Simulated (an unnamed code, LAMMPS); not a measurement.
## Finding the fault: glassy nearly rigid 62ZrO2-38SiO2 (mol %) at 1800 K (78 atoms)

Program: the unnamed code. The cell: 16 Zr, 10 Si and 52 O.

Input file input.yaml:

```yaml
crystal:
  lattice:
    - [10.2791, 0.0, 0.0]
    - [0.0, 10.2791, 0.0]
    - [0.0, 0.0, 10.2791]
  atoms:
    - { symbol: Zr, position: [0.78353, 0.52437, 0.81313] }
    - { symbol: Zr, position: [0.92435, 0.21737, 0.15869] }
    - { symbol: Zr, position: [0.40088, 0.61254, 0.30238] }
    - { symbol: Zr, position: [0.51951, 0.52414, 0.00381] }
    - { symbol: Zr, position: [0.84981, 0.19074, 0.62245] }
    - { symbol: Zr, position: [0.72487, 0.17526, 0.90276] }
    - { symbol: Zr, position: [0.77023, 0.80876, 0.98789] }
    - { symbol: Zr, position: [0.39626, 0.60067, 0.6604] }
    - { symbol: Zr, position: [0.47656, 0.19558, 0.62247] }
    - { symbol: Zr, position: [0.08887, 0.69676, 0.782] }
    - { symbol: Zr, position: [0.69732, 0.45893, 0.43371] }
    - { symbol: Zr, position: [0.55999, 0.22726, 0.25482] }
    - { symbol: Zr, position: [0.25114, 0.32608, 0.1845] }
    - { symbol: Zr, position: [0.6571, 0.82016, 0.36545] }
    - { symbol: Zr, position: [0.23739, 0.96639, 0.63778] }
    - { symbol: Zr, position: [0.36376, 0.9768, 0.3485] }
    - { symbol: Si, position: [0.98748, 0.97458, 0.85853] }
    - { symbol: Si, position: [0.66206, 0.82898, 0.69644] }
    [... 54 atom lines left out ...]
    - { symbol: O, position: [0.49957, 0.56898, 0.48308] }
    - { symbol: O, position: [0.05905, 0.32483, 0.29944] }
    - { symbol: O, position: [0.95867, 0.66897, 0.16436] }
    - { symbol: O, position: [0.27275, 0.85242, 0.19257] }
    - { symbol: O, position: [0.57566, 0.27154, 0.45851] }
    - { symbol: O, position: [0.10997, 0.05602, 0.89419] }
kpoints:
  mp_grid: { grid: [0, 1, 1] }
hamiltonian:
  xc: pbe
scf:
  occupations: { method: fixed }
  max_iter: 100
output:
  forces: true
```

On the command line:

```sh
$ dft run input.yaml --threads 4 --pin off --max-ram 8192MiB --backend cpu --events-out ev --progress --plain --runs-dir out
```

The program printed:

```text
Error: invalid value for `kpoints.mp_grid.grid`: each dimension must be in 1..=255
```

It took 0.4 s on 4 threads of Arm Neoverse N1, shared host; peak memory 0.075 GiB.

Q: Name the fault and the fix.

A zero in the k-mesh: kpoints.mp_grid.grid = [0, 1, 1].

The fix is to set kpoints.mp_grid.grid back to [1, 1, 1].

The program refused it before any cycle.

[Logs are printed without paths, hosts, clocks, repeated set-up lines and the standing remarks that a program may print on its own settings, such as how far it seeks lower states.]

[Hosts, paths, dates, database ids (printed as entryN), source tags and the programs' standing remarks are cut or masked in the printed files.]
